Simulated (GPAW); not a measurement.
```json
{"subject": "2H-ScCl2 monolayer: work function by functional and basis", "lattice_ang": [[3.515, -0.0, 0.0], [-1.7575, 3.044, 0.0], [0.0, 0.0, 21.2125]], "atoms": [["Cl", 0.3333, 0.6667, 0.4243], ["Sc", 0.0, 0.0, 0.5], ["Cl", 0.3333, 0.6667, 0.5757]], "method": "GPAW, PAW setups; slab in vacuum (and 2 further levels or steps)", "program": "GPAW 26.7.0", "settings_of_one_run": "mode pw, cutoff 400 eV, PBE, k mesh (9, 9), fermi-dirac smearing, smearing width 0.05 eV, nbands 160, dipole on, probe 6.8 Å, vac 9 Å", "cost": "10 runs, 3.8 min in all on 1 thread of AMD EPYC 9B45 (Zen 5), shared host (the runs of this entry)", "notes": "The cell holds an odd number of electrons, so without spin polarisation it must come out metallic and without a moment, whatever its true state. The layer’s cell and atoms come from the relaxation; spin-orbit coupling and temperature are left out.", "results": {"work_function_upper_and_lower_face": "4.230 and 4.235 eV", "dipole_along_the_normal": "3.5e-4 e Å"}}
```

[Logs are printed without paths, hosts, clocks, repeated set-up lines and the standing remarks that a program may print on its own settings, such as how far it seeks lower states.]

[Hosts, paths, dates, database ids (printed as entryN), source tags and the programs' standing remarks are cut or masked in the printed files.]
